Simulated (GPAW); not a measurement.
An input for GPAW 26.7.0 (OsBr2 (1T monolayer)):

```python
import json
import numpy as np
from gpaw.mpi import world
from gpaw.response.g0w0 import G0W0

gw = G0W0('full.gpw',
    filename='gw',
    kpts=[0, 3],
    bands=(12, 16),
    ecut=24,
    nbands=48,
    truncation='2D',
    integrate_gamma='sphere',
    q0_correction=True,
    frequencies={'type': 'nonlinear', 'domega0': 0.15, 'omega2': 15.0},
    eta=0.1,
    nblocksmax=True)
gw.calculate()
res = {mode: {k: v for k, v in r.items() if k != 'sigma_eskwn'}
       for mode, r in gw.all_results.items()}

if world.rank == 0:
    with open('result.json', 'w') as f:
        json.dump(res, f, default=lambda x: x.tolist())
```

```sh
mpirun -n 8 gpaw python run.py
```

The stored states that it reads are on a 9×9×1 mesh. The cell holds 3 atoms: 1 Os and 2 Br. Cell: a = 3.827 Å, b = 3.827 Å, c = 14.200 Å, α = 90.0°, β = 90.0°, γ = 120.0°. Vacuum lies along c.

Question: How long will it take on 8 MPI ranks of Intel Xeon 6975P-C (Granite Rapids), shared host, and how much memory?

It took 65 s; on shared hardware allow 33 s to 2.2 min. Peak host memory was 3.4 GiB.

The screening grows as filled bands × empty bands × pairs of k points, times the square of the screening basis for the matrix.

[Paths, hosts, dates, memory and timing lines, banners, echoed tables and standing remarks are left out of the program output.]

[Logs are printed without paths, hosts, clocks, repeated set-up lines and the standing remarks that a program may print on its own settings, such as how far it seeks lower states.]

[Runs of the session that timed out or met a known fault of the program may be left out.]

[Hosts, paths, dates, database ids (printed as entryN), source tags and the programs' standing remarks are cut or masked in the printed files.]
